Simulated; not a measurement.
# Calculated records

Some values are withheld and marked by numbers in brackets.

```
H-type MoSSe bilayer (3R stacking) in a perpendicular field
1.0
     3.21642    0.00000    0.00000
    -1.60821    2.78550    0.00000
     0.00000    0.00000   27.40183
Se Mo S
2 2 2
Direct
  0.33333 0.66667 0.32845
  0.66667 0.33333 0.55331
  0.00000 0.00000 0.39083
  0.33333 0.66667 0.61561
  0.33333 0.66667 0.44667
  0.66667 0.33333 0.67155
# method: plane-wave DFT, PBE-D3(BJ), built-in PAW (and 1 further level or step)
# program: unnamed code
# settings of one run: cutoff 420 eV, 18×18×1 k-mesh, smearing width 0.02585 eV, 2 layers, stack H-type MoSSe bilayer (3R stacking), PAW set soft 2
# cost: 12 runs, 5.5 min in all on 4 threads of Arm Neoverse V1, shared host (the runs of this entry)
# notes: The program’s warnings: xc potential rough in thin density. Semilocal functionals give gaps that are too small, and excitons are not included. Spin-orbit coupling is left out, which matters for the bands of elements this heavy.
# gap without field: 0.876 eV
# ionisation energy, upper face: 5.77 eV
# electron affinity, upper face: 4.89 eV
# step between the vacuum levels: [1]
# equivalent conductor thickness, atoms held: 10.8 Å
```

Q: Give the missing entries.

[1] step between the vacuum levels (H-type MoSSe bilayer (3R stacking)): 1.32 eV. The two faces differ: the vacuum level above lies 1.32 eV higher than the one below.

[Logs are printed without paths, hosts, clocks, repeated set-up lines and the standing remarks that a program may print on its own settings, such as how far it seeks lower states.]

[Hosts, paths, dates, database ids (printed as entryN), source tags and the programs' standing remarks are cut or masked in the printed files.]

[Maps of the electrostatic potential energy from the program leave out the sawtooth potential of an applied field or a dipole correction, so their vacuum need not be flat; planar profiles and work functions include it.]
